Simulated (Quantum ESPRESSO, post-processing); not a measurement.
# 2H-CrSe2, 1 layer: cutoff convergence, part 3 of 3

Which setting serves for 2H-CrSe2, 1 layer? The runs below step through one kind of setting.

Quantum ESPRESSO 7.5; plane-wave DFT, PBE, GBRV ultrasoft pseudopotentials.

So far. Step 6 (Ground state: ecutwfc 28 Ry, ecutrho 140 Ry): Counted from each run's own zero (the valence top), the vacuum level differs from the first run's by +9 meV. Step 7 (Self-consistent run: ecutwfc 22 Ry, ecutrho 110 Ry): Counted from each run's own zero (the valence top), the vacuum level differs from the first run's by +62 meV.

## Step 8: SCF with pw.x: ecutwfc 18 Ry, ecutrho 90 Ry

The input, c6.in:

```
&control
  prefix = 'c6'
  outdir = './out'
  pseudo_dir = './pseudo'
  calculation = 'scf'
  tprnfor = .true.
/
&system
  ibrav = 0
  nat = 3
  ntyp = 2
  ecutwfc = 18
  ecutrho = 90
  occupations = 'smearing'
  smearing = 'fd'
  degauss = 0.004
  assume_isolated = 'esm'
  esm_bc = 'bc1'
/
&electrons
  conv_thr = 1e-07
  mixing_beta = 0.4
  electron_maxstep = 120
  mixing_mode = 'local-TF'
/
ATOMIC_SPECIES
  Se  78.9710  se_pbe_v1.uspp.F.UPF
  Cr  51.9961  cr_pbe_v1.5.uspp.F.UPF
CELL_PARAMETERS angstrom
  3.21000000000000 0.00000000000000 0.00000000000000
  -1.60500000000000 2.77994154614805 0.00000000000000
  0.00000000000000 0.00000000000000 20.26872513374863
ATOMIC_POSITIONS crystal
  Se  0.333333333333 0.666666666667 -0.080634699819
  Cr  0.000000000000 0.000000000000 0.000000000000
  Se  0.333333333333 0.666666666667 0.080634699819
K_POINTS automatic
  12 12 1 0 0 0
```

The run is started by

```sh
> OMP_NUM_THREADS=1 mpirun -n 4 pw.x -nk 4 -in c6.in > c6.out
```

Log:

```text
[banner, memory and clock lines left out]
Program PWSCF v.7.5 starts
[...]
Message from routine setup:
[...]
number of electrons       =        26.00
     number of Kohn-Sham states=           17
     kinetic-energy cutoff     =      18.0000  Ry
     charge density cutoff     =      90.0000  Ry
[...]
number of k points=    19  Fermi-Dirac smearing, width (Ry)=  0.0040
[...]
Dense  grid:    17533 G-vectors     FFT dimensions: (  20,  20, 120)
[...]
negative rho (up, down):  1.649E-01 0.000E+00
     Starting wfcs are   18 randomized atomic wfcs
[...]
negative rho (up, down):  1.488E-01 0.000E+00
[...]
estimated scf accuracy    <       2.43993453 Ry
[...]
negative rho (up, down):  1.381E-01 0.000E+00
[...]
estimated scf accuracy    <       0.42552002 Ry
[...]
negative rho (up, down):  1.236E-01 0.000E+00
[...]
estimated scf accuracy    <       0.39948287 Ry
[...]
negative rho (up, down):  1.192E-01 0.000E+00
[...]
estimated scf accuracy    <       0.87953427 Ry
[...]
negative rho (up, down):  1.148E-01 0.000E+00
[...]
estimated scf accuracy    <       0.13784861 Ry
[...]
negative rho (up, down):  1.126E-01 0.000E+00
[...]
estimated scf accuracy    <       0.04725635 Ry
[...]
negative rho (up, down):  1.232E-01 0.000E+00
[...]
estimated scf accuracy    <       0.02592174 Ry
[...]
negative rho (up, down):  1.250E-01 0.000E+00
[...]
estimated scf accuracy    <       0.04736047 Ry
[...]
negative rho (up, down):  1.248E-01 0.000E+00
[...]
estimated scf accuracy    <       0.02681907 Ry
[...]
negative rho (up, down):  1.304E-01 0.000E+00
[...]
estimated scf accuracy    <       0.04424751 Ry
[...]
negative rho (up, down):  1.331E-01 0.000E+00
[...]
estimated scf accuracy    <       0.01219479 Ry
[...]
negative rho (up, down):  1.364E-01 0.000E+00
[...]
estimated scf accuracy    <       0.02424985 Ry
[...]
negative rho (up, down):  1.384E-01 0.000E+00
[...]
estimated scf accuracy    <       0.00700929 Ry
[...]
negative rho (up, down):  1.403E-01 0.000E+00
[...]
estimated scf accuracy    <       0.00426704 Ry
[...]
negative rho (up, down):  1.393E-01 0.000E+00
[...]
estimated scf accuracy    <       0.00077074 Ry
[...]
negative rho (up, down):  1.415E-01 0.000E+00
[...]
estimated scf accuracy    <       0.00456047 Ry
[...]
negative rho (up, down):  1.413E-01 0.000E+00
[...]
estimated scf accuracy    <       0.00034515 Ry
[...]
negative rho (up, down):  1.397E-01 0.000E+00
[...]
estimated scf accuracy    <       0.00021648 Ry
[...]
negative rho (up, down):  1.397E-01 0.000E+00
[...]
estimated scf accuracy    <       0.00006785 Ry
[...]
negative rho (up, down):  1.398E-01 0.000E+00
[...]
estimated scf accuracy    <       0.00000129 Ry
[...]
negative rho (up, down):  1.397E-01 0.000E+00
[...]
estimated scf accuracy    <       0.00000039 Ry
[...]
negative rho (up, down):  1.397E-01 0.000E+00
[...]
estimated scf accuracy    <       0.00000027 Ry
[...]
negative rho (up, down):  1.397E-01 0.000E+00
[...]
estimated scf accuracy    <       0.00000011 Ry
[...]
negative rho (up, down):  1.397E-01 0.000E+00
[...]
the Fermi energy is    -5.0844 ev
!    total energy              =    -261.24435381 Ry
     estimated scf accuracy    <       0.00000008 Ry
     smearing contrib. (-TS)   =      -0.00006024 Ry
     internal energy E=F+TS    =    -261.24429357 Ry
[...]
one-electron contribution =     613.35414143 Ry
     hartree contribution      =    -310.94913561 Ry
     xc contribution           =     -81.37092674 Ry
     ewald contribution        =    -482.27837265 Ry
     convergence has been achieved in  24 iterations
     negative rho (up, down):  1.397E-01 0.000E+00
[...]
Total force =     0.066207     Total SCF correction =     0.000772
[...]
```

Run time: 8.2 s. Hardware: 4 MPI ranks of Intel Xeon Platinum 8488C (Sapphire Rapids), shared host; peak memory 0.3 GiB; 32 s of CPU time.

Read from the output:

| Item | Value |
| --- | --- |
| free energy | -3554.4105 eV |
| energy at zero smearing | -3554.4101 eV |
| Fermi energy | -5.084 eV |
| valence top, on the run's zero | -5.337 eV |
| conduction bottom, on the run's zero | -4.832 eV |
| gap by band count | 0.5047 eV |
| vacuum line at the lower end of the cell, over the valence top | 5.336 eV |
| vacuum line at the upper end of the cell, over the valence top | 5.336 eV |

The program's own clock; routines nest. Time by routine:

| routine | wall time (s) | calls |
| --- | --- | --- |
| PWSCF | 7.51 | 1 |
| electrons | 5.69 | 1 |
| c_bands | 3.32 | 24 |
| cegterg | 2.91 | 120 |
| h_psi | 2.45 | 543 |
| fftw | 2.21 | 13346 |
| vloc_psi | 2.14 | 543 |
| init_run | 1.63 | 1 |
| hinit0 | 0.96 | 1 |
| sum_band | 0.88 | 24 |
| mix_rho | 0.83 | 24 |
| ffts | 0.77 | 1668 |
| fft | 0.68 | 334 |
| potinit | 0.38 | 1 |

Counted from each run's own zero (the valence top), the vacuum level differs from the first run's by +187 meV.

## Step 9: Ground state: ecutwfc 40 Ry, ecutrho 160 Ry

c7.in, as its differences from the input of step 8:

```diff
@@ -1,3 +1,3 @@
 &control
-  prefix = 'c6'
+  prefix = 'c7'
   outdir = './out'
@@ -11,4 +11,4 @@
   ntyp = 2
-  ecutwfc = 18
-  ecutrho = 90
+  ecutwfc = 40
+  ecutrho = 160
   occupations = 'smearing'
```

The run is started by

```sh
> OMP_NUM_THREADS=1 mpirun -n 4 pw.x -nk 4 -in c7.in > c7.out
```

Log:

```text
[banner, memory and clock lines left out]
Program PWSCF v.7.5 starts
[...]
Message from routine setup:
[...]
number of electrons       =        26.00
     number of Kohn-Sham states=           17
     kinetic-energy cutoff     =      40.0000  Ry
     charge density cutoff     =     160.0000  Ry
[...]
number of k points=    19  Fermi-Dirac smearing, width (Ry)=  0.0040
[...]
Dense  grid:    41627 G-vectors     FFT dimensions: (  25,  25, 160)
[...]
negative rho (up, down):  4.354E-03 0.000E+00
     Starting wfcs are   18 randomized atomic wfcs
[...]
negative rho (up, down):  4.128E-03 0.000E+00
[...]
estimated scf accuracy    <       0.32511060 Ry
[...]
negative rho (up, down):  4.153E-03 0.000E+00
[...]
estimated scf accuracy    <       0.28205778 Ry
[...]
negative rho (up, down):  4.208E-03 0.000E+00
[...]
estimated scf accuracy    <       0.23932717 Ry
[...]
negative rho (up, down):  4.137E-03 0.000E+00
[...]
estimated scf accuracy    <       0.03882829 Ry
[...]
negative rho (up, down):  3.928E-03 0.000E+00
[...]
estimated scf accuracy    <       0.05809971 Ry
[...]
negative rho (up, down):  3.886E-03 0.000E+00
[...]
estimated scf accuracy    <       0.02374720 Ry
[...]
negative rho (up, down):  3.786E-03 0.000E+00
[...]
estimated scf accuracy    <       0.01304113 Ry
[...]
negative rho (up, down):  3.939E-03 0.000E+00
[...]
estimated scf accuracy    <       0.00686468 Ry
[...]
negative rho (up, down):  4.422E-03 0.000E+00
[...]
estimated scf accuracy    <       0.00509909 Ry
[...]
negative rho (up, down):  1.144E-02 0.000E+00
[...]
estimated scf accuracy    <       0.00101846 Ry
[...]
negative rho (up, down):  8.329E-03 0.000E+00
[...]
estimated scf accuracy    <       0.00079353 Ry
[...]
negative rho (up, down):  6.550E-03 0.000E+00
[...]
estimated scf accuracy    <       0.00087012 Ry
[...]
negative rho (up, down):  5.301E-03 0.000E+00
[...]
estimated scf accuracy    <       0.00006908 Ry
[...]
negative rho (up, down):  5.945E-03 0.000E+00
[...]
estimated scf accuracy    <       0.00043502 Ry
[...]
negative rho (up, down):  4.671E-03 0.000E+00
[...]
estimated scf accuracy    <       0.00004186 Ry
[...]
negative rho (up, down):  4.726E-03 0.000E+00
[...]
estimated scf accuracy    <       0.00001148 Ry
[...]
negative rho (up, down):  4.697E-03 0.000E+00
[...]
estimated scf accuracy    <       0.00000138 Ry
[...]
negative rho (up, down):  4.677E-03 0.000E+00
[...]
estimated scf accuracy    <       0.00000050 Ry
[...]
negative rho (up, down):  4.669E-03 0.000E+00
[...]
estimated scf accuracy    <       0.00000011 Ry
[...]
negative rho (up, down):  4.663E-03 0.000E+00
[...]
estimated scf accuracy    <       0.00000034 Ry
[...]
negative rho (up, down):  4.667E-03 0.000E+00
[...]
estimated scf accuracy    <       0.00000013 Ry
[...]
negative rho (up, down):  4.664E-03 0.000E+00
[...]
the Fermi energy is    -4.7614 ev
!    total energy              =    -262.80095903 Ry
     estimated scf accuracy    <       0.00000007 Ry
     smearing contrib. (-TS)   =      -0.00000407 Ry
     internal energy E=F+TS    =    -262.80095495 Ry
[...]
one-electron contribution =     609.15043368 Ry
     hartree contribution      =    -307.87245334 Ry
     xc contribution           =     -81.80056264 Ry
     ewald contribution        =    -482.27837265 Ry
     convergence has been achieved in  22 iterations
     negative rho (up, down):  4.664E-03 0.000E+00
[...]
Total force =     0.048685     Total SCF correction =     0.000808
[...]
```

Run time: 19 s. Hardware: 4 MPI ranks; peak memory 0.45 GiB.

Numbers from this step:

- free energy: -3575.5892 eV
- Fermi energy: -4.761 eV
- valence top, on the run's zero: -5.145 eV
- conduction bottom, on the run's zero: -4.364 eV
- gap by band count: 0.7818 eV
- vacuum line at the lower end of the cell, over the valence top: 5.145 eV
- vacuum line at the upper end of the cell, over the valence top: 5.145 eV

The program's own clock; routines nest. Time by routine:

| routine | wall time (s) | calls |
| --- | --- | --- |
| PWSCF | 18.53 | 1 |
| electrons | 16.73 | 1 |
| c_bands | 9.83 | 22 |
| cegterg | 8.17 | 110 |
| h_psi | 6.26 | 624 |
| vloc_psi | 5.12 | 624 |
| fftw | 4.77 | 13818 |
| mix_rho | 3.55 | 22 |
| sum_band | 2.05 | 22 |
| init_run | 1.5 | 1 |
| ffts | 1.31 | 2457 |
| hinit0 | 0.91 | 1 |
| newd | 0.78 | 23 |
| calbec | 0.78 | 754 |

Counted from each run's own zero (the valence top), the vacuum level differs from the first run's by -4 meV.

## Step 10: Ground state: ecutwfc 40 Ry, ecutrho 320 Ry

c8.in, as its differences from the input of step 9:

```diff
@@ -1,3 +1,3 @@
 &control
-  prefix = 'c7'
+  prefix = 'c8'
   outdir = './out'
@@ -12,3 +12,3 @@
   ecutwfc = 40
-  ecutrho = 160
+  ecutrho = 320
   occupations = 'smearing'
```

The run is started by

```sh
> OMP_NUM_THREADS=1 mpirun -n 4 pw.x -nk 4 -in c8.in > c8.out
```

Log:

```text
[banner, memory and clock lines left out]
Program PWSCF v.7.5 starts
[...]
Message from routine setup:
[...]
number of electrons       =        26.00
     number of Kohn-Sham states=           17
     kinetic-energy cutoff     =      40.0000  Ry
     charge density cutoff     =     320.0000  Ry
[...]
number of k points=    19  Fermi-Dirac smearing, width (Ry)=  0.0040
[...]
Dense  grid:   117975 G-vectors     FFT dimensions: (  36,  36, 225)
[...]
negative rho (up, down):  2.045E-03 0.000E+00
     Starting wfcs are   18 randomized atomic wfcs
[...]
negative rho (up, down):  1.622E-03 0.000E+00
[...]
estimated scf accuracy    <       0.32508207 Ry
[...]
negative rho (up, down):  1.533E-03 0.000E+00
[...]
estimated scf accuracy    <       0.28220457 Ry
[...]
negative rho (up, down):  1.386E-03 0.000E+00
[...]
estimated scf accuracy    <       0.24495956 Ry
[...]
negative rho (up, down):  1.376E-03 0.000E+00
[...]
estimated scf accuracy    <       0.04426552 Ry
[...]
negative rho (up, down):  1.323E-03 0.000E+00
[...]
estimated scf accuracy    <       0.07081465 Ry
[...]
negative rho (up, down):  1.321E-03 0.000E+00
[...]
estimated scf accuracy    <       0.03180704 Ry
[...]
negative rho (up, down):  1.287E-03 0.000E+00
[...]
estimated scf accuracy    <       0.02092714 Ry
[...]
negative rho (up, down):  1.312E-03 0.000E+00
[...]
estimated scf accuracy    <       0.01101624 Ry
[...]
negative rho (up, down):  1.552E-03 0.000E+00
[...]
estimated scf accuracy    <       0.00794258 Ry
[...]
negative rho (up, down):  6.879E-03 0.000E+00
[...]
estimated scf accuracy    <       0.00118832 Ry
[...]
negative rho (up, down):  5.920E-03 0.000E+00
[...]
estimated scf accuracy    <       0.00093817 Ry
[...]
negative rho (up, down):  5.322E-03 0.000E+00
[...]
estimated scf accuracy    <       0.00093894 Ry
[...]
negative rho (up, down):  2.563E-03 0.000E+00
[...]
estimated scf accuracy    <       0.00056944 Ry
[...]
negative rho (up, down):  2.293E-03 0.000E+00
[...]
estimated scf accuracy    <       0.00013938 Ry
[...]
negative rho (up, down):  2.248E-03 0.000E+00
[...]
estimated scf accuracy    <       0.00003514 Ry
[...]
negative rho (up, down):  2.064E-03 0.000E+00
[...]
estimated scf accuracy    <       0.00002157 Ry
[...]
negative rho (up, down):  2.030E-03 0.000E+00
[...]
estimated scf accuracy    <       0.00000044 Ry
[...]
negative rho (up, down):  2.020E-03 0.000E+00
[...]
estimated scf accuracy    <       0.00000264 Ry
[...]
negative rho (up, down):  2.009E-03 0.000E+00
[...]
estimated scf accuracy    <       0.00000166 Ry
[...]
negative rho (up, down):  2.007E-03 0.000E+00
[...]
estimated scf accuracy    <       0.00000050 Ry
[...]
negative rho (up, down):  2.006E-03 0.000E+00
[...]
estimated scf accuracy    <       0.00000014 Ry
[...]
negative rho (up, down):  2.010E-03 0.000E+00
[...]
the Fermi energy is    -4.7621 ev
!    total energy              =    -262.80095497 Ry
     estimated scf accuracy    <       0.00000002 Ry
     smearing contrib. (-TS)   =      -0.00000407 Ry
     internal energy E=F+TS    =    -262.80095090 Ry
[...]
one-electron contribution =     609.15638986 Ry
     hartree contribution      =    -307.87840147 Ry
     xc contribution           =     -81.80056665 Ry
     ewald contribution        =    -482.27837264 Ry
     convergence has been achieved in  22 iterations
     negative rho (up, down):  2.010E-03 0.000E+00
[...]
Total force =     0.048329     Total SCF correction =     0.000393
[...]
```

Wall time 29 s (4 MPI ranks); peak memory 0.7 GiB.

Numbers from this step:

```
free energy                                                    : -3575.5891 eV
Fermi energy                                                   : -4.762 eV
valence top, on the run's zero                                 : -5.146 eV
gap by band count                                              : 0.7821 eV
vacuum line at the lower end of the cell, over the valence top : 5.146 eV
vacuum line at the upper end of the cell, over the valence top : 5.146 eV
```

The program's own clock; routines nest. Time by routine:

| routine | wall time (s) | calls |
| --- | --- | --- |
| PWSCF | 27.89 | 1 |
| electrons | 25.25 | 1 |
| c_bands | 10.08 | 22 |
| cegterg | 8.42 | 110 |
| h_psi | 6.39 | 651 |
| sum_band | 5.27 | 22 |
| vloc_psi | 5.21 | 651 |
| fftw | 4.92 | 14272 |
| newd | 3.94 | 23 |
| mix_rho | 3.78 | 22 |
| v_of_rho | 2.26 | 23 |
| init_run | 2.06 | 1 |
| ffts | 1.84 | 2534 |
| fft | 1.19 | 308 |

Counted from each run's own zero (the valence top), the vacuum level differs from the first run's by -3 meV.

## Step 11: The series side by side

All levels:

| level | vacuum level over the valence top (eV) | its change from the first (meV) | energy from the first (meV an atom) | SCF iterations | wall time (s) | peak memory (GiB) | CPU time (s) |
| --- | --- | --- | --- | --- | --- | --- | --- |
| ecutwfc 60 Ry, ecutrho 300 Ry | 5.149 | 0 | 0 | 17 | 35.55 | 0.8 | 141.4 |
| ecutwfc 50 Ry, ecutrho 250 Ry | 5.149 | -0.4036 | 0.6714 | 20 | 33.01 | 0.62 | 131.2 |
| ecutwfc 40 Ry, ecutrho 200 Ry | 5.144 | -4.909 | 2.04 | 29 | 28.86 | 0.52 | 114.7 |
| ecutwfc 34 Ry, ecutrho 170 Ry | 5.146 | -3.123 | 8.818 | 22 | 18.64 | 0.44 | 73.81 |
| ecutwfc 28 Ry, ecutrho 140 Ry | 5.158 | 8.727 | 156.2 | 26 | 16.15 | 0.39 | 63.77 |
| ecutwfc 22 Ry, ecutrho 110 Ry | 5.211 | 61.62 | 1652 | 21 | 8.63 | 0.33 | 33.76 |
| ecutwfc 18 Ry, ecutrho 90 Ry | 5.336 | 187.1 | 7062 | 24 | 8.17 | 0.3 | 31.91 |
| ecutwfc 40 Ry, ecutrho 160 Ry | 5.145 | -3.637 | 2.043 | 22 | 19.19 | 0.45 | 75.99 |
| ecutwfc 40 Ry, ecutrho 320 Ry | 5.146 | -2.825 | 2.061 | 22 | 28.54 | 0.7 | 113.4 |

## Step 12: Results

```json
{"vacuum level over the valence top, ecutwfc 60 Ry, ecutrho 300 Ry": "5.149 eV", "cheapest step of the main series that, with all steps before it, keeps the vacuum level within 20 meV of the first": "ecutwfc 28 Ry, ecutrho 140 Ry: +9 meV, 64 s of CPU time against 2.4 min", "setting with the largest shift of the level": "ecutwfc 18 Ry, ecutrho 90 Ry: +187 meV"}
```

**Reading.** The cheapest step of the main series that, with all steps before it, keeps the vacuum level within 20 meV of the first is ecutwfc 28 Ry, ecutrho 140 Ry: +9 meV, 64 s of CPU time against 2.4 min. Over the series the energy moves by up to 7062 meV an atom and the vacuum level by up to 187 meV. The times come from a shared host and are rough. Peak memory is sampled during the run and can miss the peak. The geometry is as built, not relaxed.

[Logs are printed without paths, hosts, clocks, repeated set-up lines and the standing remarks that a program may print on its own settings, such as how far it seeks lower states.]

[Hosts, paths, dates, database ids (printed as entryN), source tags and the programs' standing remarks are cut or masked in the printed files.]

[Maps of the electrostatic potential energy from the unnamed code leave out the sawtooth potential of an applied field or a dipole correction, so their vacuum need not be flat; planar profiles and work functions include it.]
